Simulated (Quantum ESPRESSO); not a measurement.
# LaP (invented, zincblende type): deformation potentials from strained cells, part 2 of 3

Wanted: volume and shear deformation potentials of LaP (invented, zincblende type), with elastic constants from the same runs. The cell was relaxed beforehand at this level; its volume lies 25.8 % under that of the starting entry.

Quantum ESPRESSO 7.5; DFT PBE, scalar-relativistic, plane waves, SSSP efficiency pseudopotentials.

So far. Step 6 (Ground state of the strained cell: uniform, -1 %): The run ends at a pressure of 1.47 GPa.

### Step 8. Ground state of the strained cell: along z, +1 %

A stretch along z lowers the symmetry: it can split degenerate edges and shift valleys on the z axis against those on x and y.

The cell differs from the one that the last finished run ended in (a 4.640 → 4.710 Å, b 4.640 → 4.710 Å, c 4.640 → 4.687 Å, γ 60.0 → 59.7°).

File scf.in:

```
&control
   calculation = 'scf'
   prefix = 'x'
   outdir = './tmp'
   pseudo_dir = './pseudo'
   tprnfor = .true.
   tstress = .true.
/
&system
   ibrav = 0
   nat = 2
   ntyp = 2
   ecutwfc = 45.0
   ecutrho = 360.0
   occupations = 'fixed'
   nbnd = 10
/
&electrons
   conv_thr = 1.0d-10
   mixing_beta = 0.7
   electron_maxstep = 100
/
ATOMIC_SPECIES
 La    138.9055  La.upf
 P      30.9738  P.upf
CELL_PARAMETERS angstrom
     0.000000000    3.314204307    3.347346350
     3.314204307    0.000000000    3.347346350
     3.314204307    3.314204307    0.000000000
ATOMIC_POSITIONS crystal
 La     0.000000000   0.000000000   0.000000000
 P      0.250000000   0.250000000   0.250000000
K_POINTS automatic
 6 6 6 0 0 0
```

Command:

```bash
$ OMP_NUM_THREADS=1 mpirun -n 4 pw.x -nk 4 -in scf.in > scf.out
```

What it wrote:

```text
[banner, memory and clock lines left out]
Program PWSCF v.7.5

     file La.upf: wavefunction(s)  6S 0P 5D 0D 4F 0F renormalized
     Message from routine setup:
     using ibrav=0 with symmetry is DISCOURAGED, use correct ibrav instead

     G-vector sticks info

     bravais-lattice index     =            0
     lattice parameter (alat)  =       8.9015  a.u.
     unit-cell volume          =     496.2332 (a.u.)^3
     number of atoms/cell      =            2
[...]
Total force =     0.000000     Total SCF correction =     0.000000

     Computing stress (Cartesian axis) and pressure

     negative rho (up, down):  8.897E-05 0.000E+00
          total   stress  (Ry/bohr**3)                   (kbar)     P=       -4.61
  -0.00003002   0.00000000  -0.00000000           -4.42        0.00       -0.00
   0.00000000  -0.00003002   0.00000000            0.00       -4.42        0.00
  -0.00000000   0.00000000  -0.00003393           -0.00        0.00       -4.99

     XML data file, charge density, pseudopotentials, collected wavefunctions
[key lines of the parts left out:]
!    total energy              =    -472.44018603 Ry
convergence has been achieved in  28 iterations
```

The job ended after 33 s (4 MPI ranks of AMD EPYC 9R14 (Zen 4), shared host; peak memory 0.31 GiB; 2.2 min of CPU time).

The run ends at a pressure of -0.46 GPa.

### Step 9. Strained cell: along z, +1 %

File bands.in:

```
&control
  verbosity = 'high'
   calculation = 'bands'
   prefix = 'x'
   outdir = './tmp'
   pseudo_dir = './pseudo'
/
&system
  nbnd = 14
   ibrav = 0
   nat = 2
   ntyp = 2
   ecutwfc = 45.0
   ecutrho = 360.0
   occupations = 'fixed'
/
&electrons
  diago_full_acc = .true.
  diago_thr_init = 1.0d-9
   conv_thr = 1.0d-10
   mixing_beta = 0.7
   electron_maxstep = 100
/
ATOMIC_SPECIES
 La    138.9055  La.upf
 P      30.9738  P.upf
CELL_PARAMETERS angstrom
     0.000000000    3.314204307    3.347346350
     3.314204307    0.000000000    3.347346350
     3.314204307    3.314204307    0.000000000
ATOMIC_POSITIONS crystal
 La     0.000000000   0.000000000   0.000000000
 P      0.250000000   0.250000000   0.250000000
K_POINTS crystal
 21
   0.000000000 -0.386233330  0.386233330 1
  -0.386233330  0.000000000  0.386233330 1
  -0.386233330  0.386233330  0.000000000 1
  -0.386233330  0.227533341 -0.386233330 1
  -0.386233330 -0.386233330  0.227533341 1
   0.227533341 -0.386233330 -0.386233330 1
  -0.249999882  0.500000000  0.250000118 1
   0.500000000 -0.249999882  0.250000118 1
      [... 13 more points cut here ...]
```

Command:

```bash
$ OMP_NUM_THREADS=1 mpirun -n 4 pw.x -nk 4 -in bands.in > bands.out
```

What it wrote:

```text
[banner, memory and clock lines left out]
Program PWSCF v.7.5

     file La.upf: wavefunction(s)  6S 0P 5D 0D 4F 0F renormalized

     Atomic positions and unit cell read from directory:
     ./tmp/x.save/

     Message from routine setup:
     using ibrav=0 with symmetry is DISCOURAGED, use correct ibrav instead

     G-vector sticks info

     bravais-lattice index     =            0
     lattice parameter (alat)  =       8.9015  a.u.
     unit-cell volume          =     496.2332 (a.u.)^3
     number of atoms/cell      =            2
[...]
k = 0.5490-0.5490 0.0000 (  2526 PWs)   bands (ev):

   -26.2809 -10.2243 -10.0753 -10.0207  -2.0410   4.0607   5.2879   5.3716
     7.1098   8.2359   8.2942   8.4407   8.4879   8.5922

          k = 0.1617-0.7107 0.1601 (  2532 PWs)   bands (ev):

   -26.2806 -10.2244 -10.0762 -10.0234  -2.0474   4.0666   5.2818   5.3573
     7.1246   8.2480   8.2870   8.4410   8.4900   8.5956

     [... levels at further points cut ...]
          k =-0.0000-0.3462 0.7036 (  2514 PWs)   bands (ev):

   -26.2805 -10.2099 -10.0810 -10.0393  -2.0291   4.4666   4.6505   5.5981
     7.1089   8.1225   8.3281   8.4174   8.4941   8.5855

     XML data file, pseudopotentials, collected wavefunctions
```

Wall time 6.6 s (4 MPI ranks); peak memory 0.31 GiB.

From the highest filled level of the list; bands 1 to 8 are filled; the first 20 of 21 points. Levels at the listed points:

```
     k1       k2       k3  band 6 (eV)  band 7 (eV)  band 8 (eV)  band 9 (eV)  band 10 (eV)  band 11 (eV)
      0  -0.3862   0.3862       -1.532      -0.3163      -0.2408        1.526          2.65         2.689
-0.3862        0   0.3862       -1.532      -0.3163      -0.2408        1.526          2.65         2.689
-0.3862   0.3862        0       -1.537      -0.3102      -0.2265        1.512         2.638         2.696
-0.3862   0.2275  -0.3862       -1.532      -0.3163      -0.2408        1.526          2.65         2.689
-0.3862  -0.3862   0.2275       -1.537      -0.3102      -0.2265        1.512         2.638         2.696
 0.2275  -0.3862  -0.3862       -1.532      -0.3163      -0.2408        1.526          2.65         2.689
  -0.25      0.5     0.25       -1.122      -0.9571            0        1.511         2.525          2.73
    0.5    -0.25     0.25       -1.122      -0.9571            0        1.511         2.525          2.73
  -0.25     0.25      0.5       -1.116      -0.9731      -0.0292        1.535          2.55          2.73
-0.0713  -0.4202    0.349       -1.483      -0.4711      -0.1311        1.528         2.614         2.706
-0.4202  -0.0713    0.349       -1.483      -0.4711      -0.1311        1.528         2.614         2.706
-0.0713    0.349  -0.4202       -1.485      -0.4692      -0.1471        1.535          2.62         2.709
-0.4202    0.349  -0.0713        -1.49      -0.4615      -0.1268        1.516         2.606         2.712
  0.349  -0.0713  -0.4202       -1.485      -0.4692      -0.1471        1.535          2.62         2.709
  0.349  -0.4202  -0.0713        -1.49      -0.4615      -0.1268        1.516         2.606         2.712
-0.2436      0.5   0.2564       -1.129      -0.9505     -1.00e-4        1.512         2.525         2.729
    0.5  -0.2436   0.2564       -1.129      -0.9505     -1.00e-4        1.512         2.525         2.729
-0.2436   0.2564      0.5       -1.125       -0.964      -0.0292        1.535          2.55          2.73
    0.5   0.2564  -0.2436       -1.131      -0.9476            0        1.511         2.524          2.73
 0.2564  -0.2436      0.5       -1.125       -0.964      -0.0292        1.535          2.55          2.73
```

### Step 10. Ground state of the strained cell: along z, -1 %

The opposite sign, so that central differences cancel the even orders.

The cell differs from the one that the last finished run ended in (a 4.710 → 4.664 Å, b 4.710 → 4.664 Å, α 60.2 → 59.8°, β 60.2 → 59.8°, γ 59.7 → 60.3°).

Changes to scf.in since step 8:

```diff
@@ -26,4 +26,4 @@
 CELL_PARAMETERS angstrom
-     0.000000000    3.314204307    3.347346350
-     3.314204307    0.000000000    3.347346350
+     0.000000000    3.314204307    3.281062264
+     3.314204307    0.000000000    3.281062264
      3.314204307    3.314204307    0.000000000
```

Command:

```bash
$ OMP_NUM_THREADS=1 mpirun -n 4 pw.x -nk 4 -in scf.in > scf.out
```

What it wrote:

```text
[banner, memory and clock lines left out]
Program PWSCF v.7.5

     file La.upf: wavefunction(s)  6S 0P 5D 0D 4F 0F renormalized
     Message from routine setup:
     using ibrav=0 with symmetry is DISCOURAGED, use correct ibrav instead

     G-vector sticks info

     bravais-lattice index     =            0
     lattice parameter (alat)  =       8.8130  a.u.
     unit-cell volume          =     486.4068 (a.u.)^3
     number of atoms/cell      =            2
[...]
Total force =     0.000000     Total SCF correction =     0.000000

     Computing stress (Cartesian axis) and pressure

     negative rho (up, down):  8.686E-05 0.000E+00
          total   stress  (Ry/bohr**3)                   (kbar)     P=        4.67
   0.00003110  -0.00000000   0.00000000            4.58       -0.00        0.00
  -0.00000000   0.00003110   0.00000000           -0.00        4.58        0.00
   0.00000000  -0.00000000   0.00003306            0.00       -0.00        4.86

     XML data file, charge density, pseudopotentials, collected wavefunctions
[key lines of the parts left out:]
!    total energy              =    -472.44018474 Ry
convergence has been achieved in  23 iterations
```

The job ended after 28 s (4 MPI ranks; peak memory 0.31 GiB; 1.8 min of CPU time).

The run ends at a pressure of 0.47 GPa.

### Step 11. Strained cell: along z, -1 %

Changes to bands.in since step 9:

```diff
@@ -27,4 +27,4 @@
 CELL_PARAMETERS angstrom
-     0.000000000    3.314204307    3.347346350
-     3.314204307    0.000000000    3.347346350
+     0.000000000    3.314204307    3.281062264
+     3.314204307    0.000000000    3.281062264
      3.314204307    3.314204307    0.000000000
```

Command:

```bash
$ OMP_NUM_THREADS=1 mpirun -n 4 pw.x -nk 4 -in bands.in > bands.out
```

What it wrote:

```text
[banner, memory and clock lines left out]
Program PWSCF v.7.5

     file La.upf: wavefunction(s)  6S 0P 5D 0D 4F 0F renormalized

     Atomic positions and unit cell read from directory:
     ./tmp/x.save/

     Message from routine setup:
     using ibrav=0 with symmetry is DISCOURAGED, use correct ibrav instead

     G-vector sticks info

     bravais-lattice index     =            0
     lattice parameter (alat)  =       8.8130  a.u.
     unit-cell volume          =     486.4068 (a.u.)^3
     number of atoms/cell      =            2
[...]
k = 0.5435-0.5435-0.0000 (  2484 PWs)   bands (ev):

   -26.0305 -10.0091  -9.8473  -9.7909  -1.8635   4.2137   5.4686   5.5359
     7.3046   8.4862   8.5188   8.6916   8.7429   8.8565

          k = 0.1601-0.7036 0.1617 (  2474 PWs)   bands (ev):

   -26.0309 -10.0095  -9.8463  -9.7875  -1.8562   4.2084   5.4740   5.5495
     7.2899   8.4729   8.5267   8.6914   8.7410   8.8528

     [... levels at further points cut ...]
          k = 0.0000-0.3427 0.7107 (  2482 PWs)   bands (ev):

   -26.0304  -9.9948  -9.8549  -9.8053  -1.8448   4.6275   4.8047   5.7693
     7.3052   8.3565   8.5696   8.6662   8.7476   8.8465

     XML data file, pseudopotentials, collected wavefunctions
```

Wall time 6.5 s (4 MPI ranks); peak memory 0.31 GiB; 25 s of CPU time.

From the highest filled level of the list; bands 1 to 8 are filled; the first 20 of 21 points. Levels at the listed points:

```
     k1       k2       k3  band 6 (eV)  band 7 (eV)  band 8 (eV)  band 9 (eV)  band 10 (eV)  band 11 (eV)
      0  -0.3862   0.3862       -1.591      -0.3249      -0.2494        1.491         2.674         2.728
-0.3862        0   0.3862       -1.591      -0.3249      -0.2494        1.491         2.674         2.728
-0.3862   0.3862        0       -1.585      -0.3303       -0.263        1.506         2.687          2.72
-0.3862   0.2275  -0.3862       -1.591      -0.3249      -0.2494        1.491         2.674         2.728
-0.3862  -0.3862   0.2275       -1.585      -0.3303       -0.263        1.506         2.687          2.72
 0.2275  -0.3862  -0.3862       -1.591      -0.3249      -0.2494        1.491         2.674         2.728
  -0.25      0.5     0.25       -1.164       -1.002      -0.0295        1.506         2.557         2.771
    0.5    -0.25     0.25       -1.164       -1.002      -0.0295        1.506         2.557         2.771
  -0.25     0.25      0.5        -1.17      -0.9843            0        1.481          2.53         2.771
-0.0713  -0.4202    0.349       -1.543      -0.4844      -0.1511          1.5          2.64          2.75
-0.4202  -0.0713    0.349       -1.543      -0.4844      -0.1511          1.5          2.64          2.75
-0.0713    0.349  -0.4202       -1.541      -0.4853      -0.1354        1.492         2.633         2.746
-0.4202    0.349  -0.0713       -1.537      -0.4931      -0.1548        1.511         2.647         2.744
  0.349  -0.0713  -0.4202       -1.541      -0.4853      -0.1354        1.492         2.633         2.746
  0.349  -0.4202  -0.0713       -1.537      -0.4931      -0.1548        1.511         2.647         2.744
-0.2436      0.5   0.2564       -1.174      -0.9915      -0.0295        1.505         2.557         2.771
    0.5  -0.2436   0.2564       -1.174      -0.9915      -0.0295        1.505         2.557         2.771
-0.2436   0.2564      0.5       -1.178      -0.9766            0        1.481          2.53         2.771
    0.5   0.2564  -0.2436       -1.171      -0.9942      -0.0296        1.506         2.558         2.771
 0.2564  -0.2436      0.5       -1.178      -0.9766            0        1.481          2.53         2.771
```

### Step 12. Ground state of the strained cell: shear along [111], +1 %

A shear along [111] gives the trigonal potential and C44. The ions follow it, since the sublattices can shift against each other.

The cell differs from the one that the last finished run ended in (a 4.664 → 4.734 Å, b 4.664 → 4.734 Å, c 4.687 → 4.734 Å, α 59.8 → 58.7°, β 59.8 → 58.7°, γ 60.3 → 58.7°).

File relax.in:

```
&control
   calculation = 'relax'
   prefix = 'x'
   outdir = './tmp'
   pseudo_dir = './pseudo'
   tprnfor = .true.
   tstress = .true.
   forc_conv_thr = 1.5d-04
   etot_conv_thr = 1.0d-06
   nstep = 40
/
&system
   ibrav = 0
   nat = 2
   ntyp = 2
   ecutwfc = 45.0
   ecutrho = 360.0
   occupations = 'fixed'
   nbnd = 10
/
&electrons
   conv_thr = 1.0d-10
   mixing_beta = 0.7
   electron_maxstep = 100
/
&ions
/
ATOMIC_SPECIES
 La    138.9055  La.upf
 P      30.9738  P.upf
CELL_PARAMETERS angstrom
     0.066284086    3.347346350    3.347346350
     3.347346350    0.066284086    3.347346350
     3.347346350    3.347346350    0.066284086
ATOMIC_POSITIONS crystal
 La     0.000000000   0.000000000   0.000000000
 P      0.250000000   0.250000000   0.250000000
K_POINTS automatic
 6 6 6 0 0 0
```

Command:

```bash
$ OMP_NUM_THREADS=1 mpirun -n 4 pw.x -nk 4 -in relax.in > relax.out
```

What it wrote:

```text
[banner, memory and clock lines left out]
Program PWSCF v.7.5

     file La.upf: wavefunction(s)  6S 0P 5D 0D 4F 0F renormalized
     Message from routine setup:
     using ibrav=0 with symmetry is DISCOURAGED, use correct ibrav instead

     G-vector sticks info

     bravais-lattice index     =            0
     lattice parameter (alat)  =       8.9466  a.u.
     unit-cell volume          =     491.1736 (a.u.)^3
     number of atoms/cell      =            2
[...]
Gradient error          =      9.0E-07 Ry/Bohr

     bfgs converged in   6 scf cycles and   5 bfgs steps
     (criteria: energy <  1.0E-06 Ry, force <  1.5E-04 Ry/Bohr)

     End of BFGS Geometry Optimization

     Final energy             =    -472.4400601124 Ry

     File ./tmp/x.bfgs deleted, as requested
Begin final coordinates

ATOMIC_POSITIONS (crystal)
La               0.0019190203        0.0019190203        0.0019190203
P                0.2480809797        0.2480809797        0.2480809797
End final coordinates

     XML data file, charge density, pseudopotentials, collected wavefunctions
[key lines of the parts left out:]
!    total energy              =    -472.44006011 Ry
convergence has been achieved in   6 iterations
```

Wall time 1.8 min (4 MPI ranks); peak memory 0.31 GiB; 7.1 min of CPU time.

The relaxation ends 2.4 meV an atom lower, with a largest force of 4.0e-5 eV/Å.

### Step 13. Strained cell: shear along [111], +1 %

Changes to bands.in since step 11:

```diff
@@ -27,8 +27,8 @@
 CELL_PARAMETERS angstrom
-     0.000000000    3.314204307    3.281062264
-     3.314204307    0.000000000    3.281062264
-     3.314204307    3.314204307    0.000000000
+     0.066284086    3.347346350    3.347346350
+     3.347346350    0.066284086    3.347346350
+     3.347346350    3.347346350    0.066284086
 ATOMIC_POSITIONS crystal
- La     0.000000000   0.000000000   0.000000000
- P      0.250000000   0.250000000   0.250000000
+ La     0.001919020   0.001919020   0.001919020
+ P      0.248080980   0.248080980   0.248080980
 K_POINTS crystal
```

Command:

```bash
$ OMP_NUM_THREADS=1 mpirun -n 4 pw.x -nk 4 -in bands.in > bands.out
```

What it wrote:

```text
[banner, memory and clock lines left out]
Program PWSCF v.7.5

     file La.upf: wavefunction(s)  6S 0P 5D 0D 4F 0F renormalized

     Atomic positions and unit cell read from directory:
     ./tmp/x.save/

     Message from routine setup:
     using ibrav=0 with symmetry is DISCOURAGED, use correct ibrav instead

     G-vector sticks info

     bravais-lattice index     =            0
     lattice parameter (alat)  =       8.9466  a.u.
     unit-cell volume          =     491.1736 (a.u.)^3
     number of atoms/cell      =            2
[...]
k = 0.5573-0.5573 0.0000 (  2504 PWs)   bands (ev):

   -26.1545 -10.1152  -9.9602  -9.9073  -1.9521   4.1457   5.3608   5.4711
     7.2141   8.3683   8.3972   8.5722   8.6127   8.7263

          k = 0.1680-0.7176 0.1680 (  2500 PWs)   bands (ev):

   -26.1550 -10.1166  -9.9593  -9.9005  -1.9469   4.1343   5.3648   5.4711
     7.2086   8.3524   8.4186   8.5631   8.6200   8.7231

     [... levels at further points cut ...]
          k =-0.0036-0.3551 0.7178 (  2507 PWs)   bands (ev):

   -26.1545 -10.1014  -9.9662  -9.9208  -1.9345   4.5477   4.7296   5.6887
     7.2074   8.2381   8.4500   8.5440   8.6218   8.7164

     XML data file, pseudopotentials, collected wavefunctions
```

Elapsed: 7.6 s, on 4 MPI ranks; peak memory 0.31 GiB; 29 s of CPU time.

From the highest filled level of the list; bands 1 to 8 are filled; the first 20 of 21 points. Levels at the listed points:

```
     k1       k2       k3  band 6 (eV)  band 7 (eV)  band 8 (eV)  band 9 (eV)  band 10 (eV)  band 11 (eV)
      0  -0.3862   0.3862       -1.543      -0.3279      -0.2176        1.525          2.68         2.708
-0.3862        0   0.3862       -1.543      -0.3279      -0.2176        1.525          2.68         2.708
-0.3862   0.3862        0       -1.543      -0.3279      -0.2176        1.525          2.68         2.708
-0.3862   0.2275  -0.3862       -1.554      -0.3239      -0.2176         1.52         2.664          2.73
-0.3862  -0.3862   0.2275       -1.554      -0.3239      -0.2176         1.52         2.664          2.73
 0.2275  -0.3862  -0.3862       -1.554      -0.3239      -0.2176         1.52         2.664          2.73
  -0.25      0.5     0.25       -1.133      -0.9672            0        1.518         2.549         2.761
    0.5    -0.25     0.25       -1.133      -0.9672            0        1.518         2.549         2.761
  -0.25     0.25      0.5       -1.133      -0.9672            0        1.518         2.549         2.761
-0.0713  -0.4202    0.349       -1.496      -0.4721      -0.1253        1.529          2.64         2.733
-0.4202  -0.0713    0.349       -1.496      -0.4721      -0.1253        1.529          2.64         2.733
-0.0713    0.349  -0.4202       -1.496      -0.4721      -0.1253        1.529          2.64         2.733
-0.4202    0.349  -0.0713       -1.496      -0.4721      -0.1253        1.529          2.64         2.733
  0.349  -0.0713  -0.4202       -1.496      -0.4721      -0.1253        1.529          2.64         2.733
  0.349  -0.4202  -0.0713       -1.496      -0.4721      -0.1253        1.529          2.64         2.733
-0.2436      0.5   0.2564       -1.141      -0.9591            0        1.519         2.549         2.761
    0.5  -0.2436   0.2564       -1.141      -0.9591            0        1.519         2.549         2.761
-0.2436   0.2564      0.5       -1.141      -0.9591            0        1.519         2.549         2.761
    0.5   0.2564  -0.2436       -1.141      -0.9591            0        1.519         2.549         2.761
 0.2564  -0.2436      0.5       -1.141      -0.9591            0        1.519         2.549         2.761
```

[end of part 2 of 3]

[Launcher and loader lines and one remark on files are left out of these logs.]

[Logs are printed without paths, hosts, clocks, repeated set-up lines and the standing remarks that a program may print on its own settings, such as how far it seeks lower states.]

[Hosts, paths, dates, database ids (printed as entryN), source tags and the programs' standing remarks are cut or masked in the printed files.]
